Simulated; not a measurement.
**Ge/Sn superlattices of n and n atomic layers along [001]: modes against thickness**

Aim: how do the zone-centre modes of Ge/Sn superlattices of n and n atomic layers along [001] change with n?

Program: an electronic-structure code. Level of theory: DFT LDA, scalar-relativistic, plane waves, PAW; PAW set soft_1. Results are calculated unless marked as measured.

The structure was built from a prototype and need not be the compound's stable phase.

**1. The starting structure**

The structure is orthorhombic, space group Pmma (No. 51). Conventional cell: a = 4.296 Å, b = 4.296 Å, c = 6.075 Å, α = 90.00°, β = 90.00°, γ = 90.00°. Nearest to Ge lie 2 Sn at 2.63 Å and 2 Ge at 2.63 Å. Sn has 2 Ge at 2.63 Å and 2 Sn at 2.63 Å nearest. Farther neighbours are not listed.

**2. First relaxation: n = 2**

Cell and atoms are relaxed together, until forces and stress fall under their thresholds.

The cell for n = 2 and its atoms are relaxed.

Contents of input.yaml:

```yaml
crystal:
  lattice:
    - [4.29567, 0.0, 0.0]
    - [0.0, 4.29567, 0.0]
    - [0.0, 0.0, 6.075]
  atoms:
    - { symbol: Ge, position: [0.0, 0.0, 0.0] }
    - { symbol: Ge, position: [0.5, 0.0, 0.25] }
    - { symbol: Sn, position: [0.5, 0.5, 0.5] }
    - { symbol: Sn, position: [0.0, 0.5, 0.75] }
kpoints:
  mp_grid: { grid: [8, 8, 5], shift: [0.5, 0.5, 0.5] }
hamiltonian:
  xc: lda
  pseudopotentials: { kind: paw, paw: { folder: soft_1 }, xc_functional: pbe }
scf:
  occupations: { method: gaussian, width: 0.02 }
output:
  forces: true
  stress: true
  eigenvalues: true
relax:
  adjacent_minimum: "off"
  f_tol: 0.004
  max_steps: 80
  cell: { stress_tol: 0.04 }
```

Started as:

```console
$ dft run input.yaml --threads 4 --pin off --max-ram 16384MiB --backend cpu --events-out ev --progress --plain --runs-dir out
```

Numbers of over 12 decimals in the logs are rounded to 6 here.

Log:

```text
Engine: dft, aarch64-unknown-linux-gnu
Pseudopotentials: kind: paw
Pseudopotential: Ge, paw, valence charge 14, recommended cutoff 420 eV (normal), soft_1/Ge.paw
Pseudopotential: Sn, paw, valence charge 14, recommended cutoff 420 eV (normal), soft_1/Sn.paw
Functional definition: SPW92
  exchange = slater_x
  correlation = pw_c
Crystal: 4 atoms, lattice volume = 112.101 Å³
[...]
F+E_penalty+E_count = -20190.35539310 eV   max|allowed force component| = 3.418e-4 eV/Å   (the final SCF, on the basis selected at the relaxed cell)
  cell:  # Å, volume = 111.3217 Å³
    - [4.264021, 0, 0]
    - [0, 4.283837, 0]
    - [0, 0, 6.094352]
  atoms:
    - { symbol: Ge, position: [0, 0, 0.016011] }
    - { symbol: Ge, position: [0.5, 0, 0.233989] }
    - { symbol: Sn, position: [0.5, 0.500000, 0.482285] }
    - { symbol: Sn, position: [0, 0.500000, 0.767715] }
[key lines of the parts left out:]
SCF converged after 5 iterations
Free energy (F): -20190.355393 eV
Fermi energy:    8.064721 eV
P = ⅓ Tr σ = 0.0000 GPa (0.000 kbar)
```

The job ended after 24 s (4 threads of Arm Neoverse V1, shared host; peak memory 0.5 GiB).

The steps of the relaxation:

| step | energy less that of the first step (eV) | largest force component (eV/Å) | pressure (GPa) | volume (Å³) |
| --- | --- | --- | --- | --- |
| 1 | 0.0000 | 1.4075 | 0.70 | 112.10 |
| 2 | -0.0901 | 0.9873 | -0.90 | 113.53 |
| 3 | -0.2372 | 0.2087 | -0.59 | 112.53 |
| 4 | -0.2391 | 0.1878 | 0.09 | 111.10 |
| 5 | -0.2459 | 0.0319 | -0.05 | 111.45 |
| 6 | -0.2460 | 0.0061 | -0.02 | 111.36 |
| 7 | -0.2460 | 0.0003 | 0.00 | 111.32 |
| 8* | -0.2460 | 0.0003 | 0.00 | 111.32 |

Relaxation steps marked * repeat the geometry before them on a plane-wave basis chosen anew for their cell, so energy and pressure can jump there.

Forces are held to the 8 operations that the run works with; a distortion that breaks them can't arise in this run.

| conventional cell, symmetrised | before | after | change |
| --- | --- | --- | --- |
| a (Å) | 4.296 | 4.264 | -0.7 % |
| b (Å) | 4.296 | 4.284 | -0.3 % |
| c (Å) | 6.075 | 6.094 | +0.3 % |
| volume (Å³/atom) | 28.03 | 27.83 | -0.7 % |

The atoms that moved most (Å, as changes of fractional coordinates times the final cell):

| atom | dx | dy | dz | length |
| --- | --- | --- | --- | --- |
| Sn4 | 0.000 | 0.000 | 0.108 | 0.108 |
| Sn3 | 0.000 | 0.000 | -0.108 | 0.108 |
| Ge2 | 0.000 | 0.000 | -0.098 | 0.098 |
| Ge1 | 0.000 | 0.000 | 0.098 | 0.098 |

Final coordinates:

```xyz
4
Lattice="4.2640 0.0000 0.0000 0.0000 4.2838 0.0000 0.0000 0.0000 6.0944" Properties=species:S:1:pos:R:3 pbc="T T T"
Ge    0.0000    0.0000    0.0976
Ge    2.1320    0.0000    1.4260
Sn    2.1320    2.1419    2.9392
Sn    0.0000    2.1419    4.6787
```

Numbers from this step:

- pressure: 9.40e-6 GPa
- volume per atom: 27.83 Å³
- gap on the k-mesh: 0 eV

The relaxation ends at 27.83 Å³/atom.

**3. A member of the series: n = 2**

The relaxation for n = 2 is finished with tight tolerances.

input.yaml, the sections that differ from step 2:

```yaml
crystal:
  lattice:
    - [4.2640206563, 0.0, 0.0]
    - [0.0, 4.2838373811, 0.0]
    - [0.0, 0.0, 6.0943523865]
  atoms:
    - { symbol: Ge, position: [0.0, 0.0, 0.0160108708] }
    - { symbol: Ge, position: [0.5, 0.0, 0.2339891292] }
    - { symbol: Sn, position: [0.5, 0.5, 0.4822846581] }
    - { symbol: Sn, position: [0.0, 0.5, 0.7677153419] }
relax:
  adjacent_minimum: "off"
  f_tol: 0.001
  max_steps: 60
  cell: { stress_tol: 0.01 }
# kpoints, hamiltonian, scf, output: as in step 2
```

Log:

```text
[...]
Crystal: 4 atoms, lattice volume = 111.322 Å³
Basis set: ecut = 420 eV, 2169 PW (Γ)
Bands: 34, of which v1, the nominal top of the filled ones, is band 28 counted from 1 (27 counted from 0)
Symmetry: 8 space group operations
[...]
k-points: 48 of 320
[...]
--- Relaxed structure (1 steps of the walk, 1 accepted, 1 SCFs on fresh bases) ---
[...]
cell:  # Å, volume = 111.3217 Å³
    - [4.2640206563, 0.0, 0.0]
    - [0.0, 4.2838373811, 0.0]
    - [0.0, 0.0, 6.0943523865]
  atoms:
    - { symbol: Ge, position: [0.0, 0.0, 0.0160108708] }
    - { symbol: Ge, position: [0.5, 0.0, 0.2339891292] }
    - { symbol: Sn, position: [0.5, 0.5, 0.482285] }
    - { symbol: Sn, position: [0.0, 0.5, 0.7677153419] }
[key lines of the parts left out:]
SCF converged after 6 iterations
Free energy (F): -20190.355393 eV
Fermi energy:    8.064721 eV
P = ⅓ Tr σ = 0.0000 GPa (0.000 kbar)
```

It took 7.4 s on 4 threads; peak memory 0.49 GiB; 27 s of CPU time.

Little changed from the start: no atom moved by 0.005 Å and no cell edge by 0.1 %.

Numbers from this step:

* pressure: 9.30e-6 GPa

The largest force component left is 0.34 meV/Å.

**4. Modes of this member: n = 2**

Phonons follow from the second derivative of the energy, found here by linear response.

The zone-centre modes follow for n = 2.

Edit input.yaml of step 3 so:

```diff
@@ -18,9 +18,4 @@
 output:
-  forces: true
-  stress: true
   eigenvalues: true
-relax:
-  adjacent_minimum: "off"
-  f_tol: 0.001
-  max_steps: 60
-  cell: { stress_tol: 0.01 }
+phonons:
+  method: dfpt
```

Log:

```text
zone centre: on kpoints.mp_grid the ground state, and the responses unless they are solved on pairs of k-points, stand on 48 of the mesh's 320 k-points, reduced under 4 symmetry operations, with k and −k counted as one. Each operation leaves every solved displacement unchanged or reverses it
[...]
Crystal: 4 atoms, lattice volume = 111.322 Å³
Basis set: ecut = 420 eV, 2169 PW (Γ), exchange–correlation on 60×60×96 points (8 copies of the dense FFT grid, shifted against one another)
Bands: 34, of which v1, the nominal top of the filled ones, is band 28 counted from 1 (27 counted from 0)
Symmetry: 8 space group operations
k-points: 48 of 320 (irreducible under 4 space group operations, time reversal used)
[...]
SCF iter   1: F=—  HF=-20190.614619 eV  |F-HF|=—  |Δ(HF+E_count)|=         —  Δρ=2.73e-2  dr2=8.72e-1  ethr=3.10e-3  ⟨swp⟩=7.0  Hψ=7414  notcnv=0
[...]
SCF iter  11: F=-20190.355394 eV  HF=-20190.355394 eV  |F-HF|=7.28e-12  |Δ(HF+E_count)|=  2.91e-11  Δρ=2.72e-8  dr2=9.77e-13  ethr=1.00e-12  ⟨swp⟩=12.2  Hψ=8769  notcnv=0
SCF 1 converged in 11 iterations: F = -20190.355394 eV  dr2 = 9.77e-13
[...]
DFPT response loops at Γ: preconditioner auto → Kerker (q_TF=auto, 2.433 Å⁻¹) (partly filled bands, converged f_vac=0.064); β = 1.00, the filter's whole step (`scf.mixing.beta` (0.50) is not read by the response loops under this deck's `scf.mixing.preconditioner`; to damp them name `kerker` or `kerker_dos`, under which they read `scf.mixing.beta`, and type it under 1.00, their step now; both keys bind the ground state too); Broyden in place of MSR1
SCF converged after 11 iterations
Free energy (F): -20190.355394 eV
[...]
Internal energy: -20190.355112 eV  (E = F + TS)
E sigma→0 (E₀):  -20190.355253 eV
Entropy (-TS):   -0.000282 eV (-0.071 meV/atom)
Fermi energy:    8.064721 eV
[...]
--- Band table (eV; the first three rows and the last of 48) ---
  k-point 0: bands = [... 24 lower, 5.1965, 6.3481, 7.7937, 8.0647, 8.4247, 9.0663, 9.5136, 10.4689, ... 2 higher]
  k-point 1: bands = [... 24 lower, 5.4633, 5.5506, 6.9981, 7.4381, 8.8331, 9.3678, 9.9896, 10.6162, ... 2 higher]
  k-point 2: bands = [... 24 lower, 5.6375, 5.9330, 6.4784, 6.8451, 9.0355, 9.3044, 10.3758, 11.0283, ... 2 higher]
  k-point 47: bands = [... 24 lower, 4.3248, 4.3557, 4.9991, 5.1150, 10.9093, 11.1844, 11.9018, 11.9956, ... 2 higher]
--- Phonons (Γ-DFPT): 6 representative perturbations + reference, on 48 of 320 k-points (Σ response iterations 19) ---
  k mesh reduced under 4 symmetry operations, with k and −k counted as one. Each operation leaves every solved displacement unchanged or reverses it
  ASR residual: 1.051e-4 → 0.000e0 eV/Å²; symmetrization residual: 2.004e-5 eV/Å²
  ASR residual per site (eV/Å²): 9.63e-5 9.63e-5 1.05e-4 1.05e-4
  Γ frequencies (cm⁻¹): 0.00 0.00 0.00 47.05 48.84 137.62 176.14 186.76 208.06 209.92 221.47 239.86
  non-analytic LO–TO correction: not included (Born effective charges unavailable; polar crystals: no LO–TO splitting at Γ)
```

Elapsed: 34 s, on 4 threads; peak memory 0.88 GiB.

This step gave:

```yaml
sum_rule_residual_before_enforcement: 1.05e-4 eV/Å²
highest_mode_at_the_zone_centre_of_this_cell_no_lo_to_term: 239.9 cm⁻¹
lowest_mode_at_the_zone_centre_of_this_cell_translations_apart: 47.05 cm⁻¹
```

Without the LO-TO term. Patterns of degenerate modes are one choice out of their space. Modes at Γ, with each element's share of the kinetic energy:

| mode | frequency (cm⁻¹) | Ge % | Sn % |
| --- | --- | --- | --- |
| 1 | 0.0 | 38 | 62 |
| 2 | 0.0 | 38 | 62 |
| 3 | 0.0 | 38 | 62 |
| 4 | 47.0 | 62 | 38 |
| 5 | 48.8 | 36 | 64 |
| 6 | 137.6 | 34 | 66 |
| 7 | 176.1 | 14 | 86 |
| 8 | 186.8 | 62 | 38 |
| 9 | 208.1 | 64 | 36 |
| 10 | 209.9 | 66 | 34 |
| 11 | 221.5 | 62 | 38 |
| 12 | 239.9 | 86 | 14 |

Displacements in mode 4 (47.0 cm⁻¹), the largest set to 1:
```
Ge1  1.00  0.00  0.00
Ge2  1.00  0.00  0.00
Sn3 -0.61  0.00  0.00
Sn4 -0.61  0.00  0.00
```

Displacements in mode 12 (239.9 cm⁻¹), the largest set to 1:
```
Ge1  0.00  0.00  1.00
Ge2  0.00  0.00 -1.00
Sn3  0.00  0.00  0.32
Sn4  0.00  0.00 -0.32
```

With the three translations set apart, the lowest mode of the cell is real, 47.0 cm⁻¹, and the highest lies at 239.9 cm⁻¹.

**5. First relaxation: n = 6**

The cell for n = 6 and its atoms are relaxed.

System of this step: SnGe. It takes space group Pmma (No. 51, orthorhombic). The conventional cell has a = 4.296 Å, b = 4.296 Å, c = 18.225 Å, α = 90.00°, β = 90.00°, γ = 90.00°. Nearest to Ge lie 2 Sn at 2.63 Å and 2 Ge at 2.63 Å. Nearest to Ge lie 4 Ge at 2.63 Å. Nearest to Sn lie 2 Ge at 2.63 Å and 2 Sn at 2.63 Å. Nearest to Sn lie 4 Sn at 2.63 Å. Nearest to Sn lie 4 Sn at 2.63 Å. Farther neighbours are not listed.

Contents of input.yaml:

```yaml
crystal:
  lattice:
    - [4.29567, 0.0, 0.0]
    - [0.0, 4.29567, 0.0]
    - [0.0, 0.0, 18.225]
  atoms:
    - { symbol: Ge, position: [0.0, 0.0, 0.0] }
    - { symbol: Ge, position: [0.5, 0.0, 0.083333] }
    - { symbol: Ge, position: [0.5, 0.5, 0.166667] }
    - { symbol: Ge, position: [0.0, 0.5, 0.25] }
    - { symbol: Ge, position: [0.0, 0.0, 0.333333] }
    - { symbol: Ge, position: [0.5, 0.0, 0.416667] }
    - { symbol: Sn, position: [0.5, 0.5, 0.5] }
    - { symbol: Sn, position: [0.0, 0.5, 0.583333] }
    - { symbol: Sn, position: [0.0, 0.0, 0.666667] }
    - { symbol: Sn, position: [0.5, 0.0, 0.75] }
    - { symbol: Sn, position: [0.5, 0.5, 0.833333] }
    - { symbol: Sn, position: [0.0, 0.5, 0.916667] }
kpoints:
  mp_grid: { grid: [8, 8, 2], shift: [0.5, 0.5, 0.5] }
hamiltonian:
  xc: lda
  pseudopotentials: { kind: paw, paw: { folder: soft_1 }, xc_functional: pbe }
scf:
  occupations: { method: gaussian, width: 0.02 }
output:
  forces: true
  stress: true
  eigenvalues: true
relax:
  adjacent_minimum: "off"
  f_tol: 0.004
  max_steps: 80
  cell: { stress_tol: 0.04 }
```

Log:

```text
[...]
- { symbol: Ge, position: [0, 0.500000, 0.244517] }
    - { symbol: Ge, position: [0, 0, 0.316760] }
    - { symbol: Ge, position: [0.5, 0, 0.388991] }
    - { symbol: Sn, position: [0.5, 0.500000, 0.472029] }
    - { symbol: Sn, position: [0, 0.500000, 0.566848] }
    - { symbol: Sn, position: [0, 0, 0.661039] }
    - { symbol: Sn, position: [0.5, 0, 0.755628] }
    - { symbol: Sn, position: [0.5, 0.500000, 0.849819] }
    - { symbol: Sn, position: [0, 0.500000, 0.944637] }
[key lines of the parts left out:]
SCF converged after 5 iterations
Free energy (F): -60570.946557 eV
Fermi energy:    8.121254 eV
P = ⅓ Tr σ = 0.0015 GPa (0.015 kbar)
```

It took 75 s on 4 threads; peak memory 1.2 GiB; 4.9 min of CPU time.

Relaxation path:

| step | energy less that of the first step (eV) | largest force component (eV/Å) | pressure (GPa) | volume (Å³) |
| --- | --- | --- | --- | --- |
| 1 | 0.0000 | 1.5246 | 1.50 | 336.30 |
| 2 | -0.6843 | 0.6438 | -0.47 | 342.92 |
| 3 | -1.1817 | 0.2568 | -0.47 | 338.34 |
| 4 | -1.3069 | 0.0510 | 0.34 | 331.43 |
| 5 | -1.3115 | 0.0052 | 0.02 | 333.41 |
| 6 | -1.3116 | 0.0018 | 0.00 | 333.53 |
| 7* | -1.3113 | 0.0018 | 0.00 | 333.53 |

Relaxation steps marked * repeat the geometry before them on a plane-wave basis chosen anew for their cell, so energy and pressure can jump there.

Forces are held to the 8 operations that the run works with; a distortion that breaks them can't arise in this run.

| conventional cell, symmetrised | before | after | change |
| --- | --- | --- | --- |
| a (Å) | 4.296 | 4.267 | -0.7 % |
| b (Å) | 4.296 | 4.273 | -0.5 % |
| c (Å) | 18.225 | 18.290 | +0.4 % |
| volume (Å³/atom) | 28.03 | 27.79 | -0.8 % |

The atoms that moved most (Å, as changes of fractional coordinates times the final cell):

| atom | dx | dy | dz | length |
| --- | --- | --- | --- | --- |
| Sn7 | 0.000 | 0.000 | -0.512 | 0.512 |
| Sn12 | 0.000 | 0.000 | 0.512 | 0.512 |
| Ge6 | 0.000 | 0.000 | -0.506 | 0.506 |
| Ge1 | 0.000 | 0.000 | 0.506 | 0.506 |
| Ge2 | 0.000 | 0.000 | 0.303 | 0.303 |
| Ge5 | 0.000 | 0.000 | -0.303 | 0.303 |
| Sn11 | 0.000 | 0.000 | 0.302 | 0.302 |
| Sn8 | 0.000 | 0.000 | -0.302 | 0.302 |

The relaxed structure:

```cif
data_structure
_symmetry_space_group_name_H-M 'P 1'
_symmetry_Int_Tables_number 1
_cell_length_a 4.2674
_cell_length_b 4.2732
_cell_length_c 18.2899
_cell_angle_alpha 90.000
_cell_angle_beta 90.000
_cell_angle_gamma 90.000
_cell_volume 333.53
loop_
_atom_site_label
_atom_site_type_symbol
_atom_site_fract_x
_atom_site_fract_y
_atom_site_fract_z
_atom_site_occupancy
Ge1 Ge 0.00000 0.00000 0.02768 1
Ge2 Ge 0.50000 0.00000 0.09991 1
Ge3 Ge 0.50000 0.50000 0.17215 1
Ge4 Ge 0.00000 0.50000 0.24452 1
Ge5 Ge 0.00000 0.00000 0.31676 1
Ge6 Ge 0.50000 0.00000 0.38899 1
Sn7 Sn 0.50000 0.50000 0.47203 1
Sn8 Sn 0.00000 0.50000 0.56685 1
Sn9 Sn 0.00000 0.00000 0.66104 1
Sn10 Sn 0.50000 0.00000 0.75563 1
Sn11 Sn 0.50000 0.50000 0.84982 1
Sn12 Sn 0.00000 0.50000 0.94464 1
```

This step gave:

| Item | Value |
| --- | --- |
| pressure | 0.001504 GPa |
| volume per atom | 27.79 Å³ |
| gap on the k-mesh | 0.06592 eV |

The relaxation ends at 27.79 Å³/atom.

**6. Relaxation of a member: n = 6**

The relaxation for n = 6 is finished with tight tolerances.

input.yaml, the sections that differ from step 5:

```yaml
crystal:
  lattice:
    - [4.2674164943, 0.0, 0.0]
    - [0.0, 4.2732341347, 0.0]
    - [0.0, 0.0, 18.2899306182]
  atoms:
    - { symbol: Ge, position: [0.0, 0.0, 0.0276757942] }
    - { symbol: Ge, position: [0.5, 0.0, 0.0999063976] }
    - { symbol: Ge, position: [0.5, 0.5, 0.1721500486] }
    - { symbol: Ge, position: [0.0, 0.5, 0.2445166181] }
    - { symbol: Ge, position: [0.0, 0.0, 0.316760269] }
    - { symbol: Ge, position: [0.5, 0.0, 0.3889908725] }
    - { symbol: Sn, position: [0.5, 0.5, 0.4720293101] }
    - { symbol: Sn, position: [0.0, 0.5, 0.5668479643] }
    - { symbol: Sn, position: [0.0, 0.0, 0.6610390514] }
    - { symbol: Sn, position: [0.5, 0.0, 0.7556276153] }
    - { symbol: Sn, position: [0.5, 0.5, 0.8498187024] }
    - { symbol: Sn, position: [0.0, 0.5, 0.9446373566] }
relax:
  adjacent_minimum: "off"
  f_tol: 0.001
  max_steps: 60
  cell: { stress_tol: 0.01 }
# kpoints, hamiltonian, scf, output: as in step 5
```

Log:

```text
[...]
Crystal: 12 atoms, lattice volume = 333.529 Å³
Basis set: ecut = 420 eV, 6497 PW (Γ)
Bands: 101, of which v1, the nominal top of the filled ones, is band 84 counted from 1 (83 counted from 0)
Symmetry: 8 space group operations
[...]
k-points: 16 of 128
[...]
- { symbol: Ge, position: [0.5, 0.5, 0.172139] }
    - { symbol: Ge, position: [0, 0.5, 0.244528] }
    - { symbol: Ge, position: [0, 0, 0.316760] }
    - { symbol: Ge, position: [0.5, 0, 0.389007] }
    - { symbol: Sn, position: [0.5, 0.5, 0.472034] }
    - { symbol: Sn, position: [0, 0.5, 0.566858] }
    - { symbol: Sn, position: [0, 0, 0.661037] }
    - { symbol: Sn, position: [0.5, 0, 0.755630] }
    - { symbol: Sn, position: [0.5, 0.5, 0.849809] }
    - { symbol: Sn, position: [0, 0.5, 0.944632] }
[key lines of the parts left out:]
SCF converged after 5 iterations
Free energy (F): -60570.946558 eV
Fermi energy:    8.121473 eV
P = ⅓ Tr σ = -0.0000 GPa (-0.000 kbar)
```

Wall time 40 s (4 threads); peak memory 1.2 GiB.

(Continued in part 2 of 2.)

[Logs are printed without paths, hosts, clocks, repeated set-up lines and the standing remarks that a program may print on its own settings, such as how far it seeks lower states.]

[Hosts, paths, dates, database ids (printed as entryN), source tags and the programs' standing remarks are cut or masked in the printed files.]
